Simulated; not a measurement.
# Band gap of WSi2N4/WSi2N4 (MoSi2N4 type bilayer) from density functionals to GW, part 2 of 2

What gap does each level of theory give for WSi2N4/WSi2N4 (MoSi2N4 type bilayer), and in what time?

Density functionals, hybrids and G0W0, plane waves, PAW. Known limits of the many-body steps: finite bands, screening cutoff and k mesh; no spin-orbit coupling in G0W0.

So far. Step 3 (PBEsol+SOC on the 9×9×1 mesh): Over mesh and listed points the gap is 1.872 eV, from k = Γ to k = (0.500, 0.000, 0.000). The least direct gap found is 2.222 eV, at k = (0.333, 0.333, 0.000). On the 9×9×1 mesh alone the same run gives 1.995 eV, so that mesh misses an edge of PBEsol+SOC: 1.995 − 1.872 = +0.123 eV.

**5. G0W0@PBEsol, 9×9×1 mesh, 603 empty bands, screening to 75 eV, PAW set soft_1 files**

G0W0 replaces the xc potential by a self-energy built once from the orbitals of the start. Levels are corrected in the window of bands that the input names, at points of the mesh.

This step: G0W0 on PBEsol, plane waves, PAW; PAW set soft_1.

Input file input.yaml:

```yaml
crystal:
  lattice:
    - [2.8825925047, 0.0, 0.0]
    - [-1.4412962523, 2.4963983378, 0.0]
    - [0.0, 0.0, 56.9]
  atoms:
    - { symbol: W, position: [0.0, 0.0, 0.4133203399] }
    - { symbol: "N", position: [0.3333333333, 0.6666666667, 0.4351404233] }
    - { symbol: "N", position: [0.3333333333, 0.6666666667, 0.3914787522] }
    - { symbol: Si, position: [0.3333333333, 0.6666666667, 0.4656037339] }
    - { symbol: Si, position: [0.3333333333, 0.6666666667, 0.3609861213] }
    - { symbol: "N", position: [0.6666666667, 0.3333333333, 0.4744589381] }
    - { symbol: "N", position: [0.6666666667, 0.3333333333, 0.352058323] }
    - { symbol: W, position: [0.6666666667, 0.3333333333, 0.5866796601] }
    - { symbol: "N", position: [0.3333333333, 0.6666666667, 0.6085212478] }
    - { symbol: "N", position: [0.3333333333, 0.6666666667, 0.5648595767] }
    - { symbol: Si, position: [0.3333333333, 0.6666666667, 0.6390138787] }
    - { symbol: Si, position: [0.3333333333, 0.6666666667, 0.5343962661] }
    - { symbol: "N", position: [0.0, 0.0, 0.647941677] }
    - { symbol: "N", position: [0.0, 0.0, 0.5255410619] }
  periodic: [true, true, false]
kpoints:
  mp_grid: { grid: [9, 9, 1] }
hamiltonian:
  xc: pbesol
  pseudopotentials: { kind: paw, paw: { folder: soft_1 }, xc_functional: pbe }
scf:
  occupations: { method: fixed }
  convergence: { dr2_threshold: 1.0e-10 }
gw:
  n_empty_bands: 603
  ecut_chi: 75.0
  qp_bands: [v4, c4]
  qp_kpoints: band_edges
  screening: { model: contour_deformation }
```

Launch:

```sh
$ dft run input.yaml --threads 3 --pin off --max-ram 92160MiB --backend cuda --events-out ev --progress --plain --runs-dir out --devices 1 --max-vram 13GiB
```

Numbers of over 12 decimals in the logs are rounded to 6 here.

Output:

```text
GPUs: using 1 of 1 available (devices: 1).
[...]
GPU FFT provider: cuFFT
GPU libraries: cuBLAS 13.8.2, cuFFT 12.4.0, cuSOLVER 12.3.4
Crystal: 14 atoms, lattice volume = 409.458 Å³
Basis set: ecut = 420 eV, 7991 PW (Γ)
Bands: 56, of which v1, the nominal top of the filled ones, is band 42 counted from 1 (41 counted from 0)
Symmetry: 12 space group operations
[...]
k-points: 12 of 81
[...]
0    46     -2.2178   -15.1972    -3.7976   -19.9944  0.7750    -1.2023    -1.2183  root
[...]
11    43     -3.0884   -16.7209    -3.3233   -20.9096  0.7833    -2.2137    -2.2230  root
    11    44     -3.0884   -16.7209    -3.3233   -20.9096  0.7833    -2.2137    -2.2230  root
    11    45     -0.5246   -13.4988    -4.8853   -19.3263  0.7714     0.4392     0.4177  root
    11    46     -0.3325   -15.4149    -5.0203   -21.4194  0.7575     0.6804     0.6517  root
[key lines of the parts left out:]
SCF converged after 14 iterations
Free energy (F): -26044.110573 eV
Fermi energy:    -5.117776 eV
```

The job ended after 1.8 min (1 × NVIDIA H100 80GB HBM3 (shared by 6 runs) with 3 threads of AMD EPYC 7R13 (Zen 3), shared host; peak memory 3.1 GiB).

This step gave:

```
bands summed                                    : 645
plane waves in the screening matrix             : 573
G0W0 gap over the corrected points              : 2.811 eV
k of the valence top                            : 0, 0, 0
k of the conduction bottom                      : 0, 0.4444, 0
starting gap on the mesh                        : 2.000 eV
Z at the valence top                            : 0.7816
Z at the conduction bottom                      : 0.8141
least direct G0W0 gap over the corrected points : 3.246 eV
```

Over 9 of 12 irreducible mesh points the G0W0 gap is 2.811 eV, from k = Γ to k = (0.000, 0.444, 0.000). The PBEsol gap of this run on the mesh is 2.000 eV. The two states that bound the G0W0 gap lie that far apart at the start, so the correction of the gap is 2.811 − 2.000 = +0.811 eV.

**6. Gap and time by level**

Each gap is the least one over the points named; times are wall times on shared hosts, not benchmarks. A G0W0 time includes the run's own self-consistent start. Runs with listed points see these and the mesh alone, so an edge that moves elsewhere is missed. Rows marked * are further runs, not shown as steps, whose inputs differ from the G0W0 step on the same start in the columns given; solver thresholds can differ too.

| level | mesh | files, cutoff | bands summed, screening | points | gap (eV) | valence top | conduction bottom | least direct gap (eV) | time |
| --- | --- | --- | --- | --- | --- | --- | --- | --- | --- |
| PBEsol | 9×9×1 | soft_1 PAW, 420 eV | - | mesh and path | 1.876 | Γ | (0.500, 0.000, 0.000) | 2.442 | 11 s |
| PBEsol+SOC | 9×9×1 | soft_1 PAW, 420 eV | - | mesh and listed points | 1.872 | Γ | (0.500, 0.000, 0.000) | 2.222 | 12 s |
| HSE06 | 9×9×1 | soft_1 PAW, 420 eV | - | mesh and listed points | 2.628 | Γ | (0.333, 0.333, 0.000) | 3.032 | 74 s |
| G0W0@PBEsol* | 9×9×1 | soft_1 PAW, 420 eV | 286, 41 eV | 9 of 12 irreducible mesh points | 2.708 | Γ | (0.000, 0.444, 0.000) | 3.262 | 93 s |
| G0W0@PBEsol | 9×9×1 | soft_1 PAW, 420 eV | 645, 75 eV | 9 of 12 irreducible mesh points | 2.811 | Γ | (0.000, 0.444, 0.000) | 3.246 | 1.8 min |

**7. Results**

| Item | Value |
| --- | --- |
| PBEsol, over mesh and path | 1.876 eV |
| PBEsol+SOC, over mesh and listed points | 1.872 eV |
| HSE06, over mesh and listed points | 2.628 eV |
| G0W0@PBEsol (645 bands, 9×9×1), over 9 of 12 irreducible mesh points | 2.811 eV |
| known limits | finite bands, screening cutoff and k mesh; no spin-orbit coupling in G0W0 |

The rows run from 1.872 eV (PBEsol+SOC) to 2.811 eV (G0W0@PBEsol (645 bands, 9×9×1)). They differ in bands and screening cutoff of G0W0 and the points over which the gap was sought as well as in level, so only pairs that share these are like for like. PBEsol+SOC against PBEsol: 1.872 − 1.876 = −0.004 eV, with the same mesh, set of files (read in its fully relativistic form for the spin-orbit run) and cutoff, and both edges at the same k points. The spin-orbit run sees mesh and listed points alone, so its gap is an upper bound: the coupling can move an edge off these points, and the change over the zone, its sign included where it is small, is not known. G0W0@PBEsol (645 bands, 9×9×1) moves the gap of its own start on the mesh by 2.811 − 2.000 = +0.811 eV, between the same two levels. Over mesh and path, PBEsol puts the conduction bottom at k = (0.500, 0.000, 0.000), where no G0W0 correction was computed. The G0W0 gap over the whole zone is therefore not known from this run; at its settings it can only be equal to or under the 2.811 eV found, and no correction is carried over from another point. For the start itself the gap is 1.876 eV over mesh and path and 2.000 eV on the mesh of the G0W0 run. What spin-orbit coupling does to the G0W0 levels was not computed, so no sum with the G0W0 gap is formed. For G0W0@PBEsol: from 286 bands and 41 eV to 645 bands and 75 eV the gap moves by 2.811 − 2.708 = +0.103 eV; bands and screening cutoff rise together, so their parts are not told apart. Two runs can't test a law of convergence, so the limit is not known. The G0W0 runs are scalar-relativistic. No pair of G0W0 runs that differ in the mesh alone is shown (9×9×1 is a supercell whose nearest images lie 26 Å apart), so the error from the mesh is not known here. G0W0 is shown with one set of atomic data (soft_1 PAW), so the error from the files is not known here.

[Paths, hosts, dates, memory and timing lines, banners, echoed tables and standing remarks are left out of the program output.]

[Logs are printed without paths, hosts, clocks, repeated set-up lines and the standing remarks that a program may print on its own settings, such as how far it seeks lower states.]

[Runs of the session that timed out or met a known fault of the program may be left out.]

[Cells called generated may have been cut or substituted from an entry of the Crystallography Open Database or the Materials Project.]

[Hosts, paths, dates, database ids (printed as entryN), source tags and the programs' standing remarks are cut or masked in the printed files.]
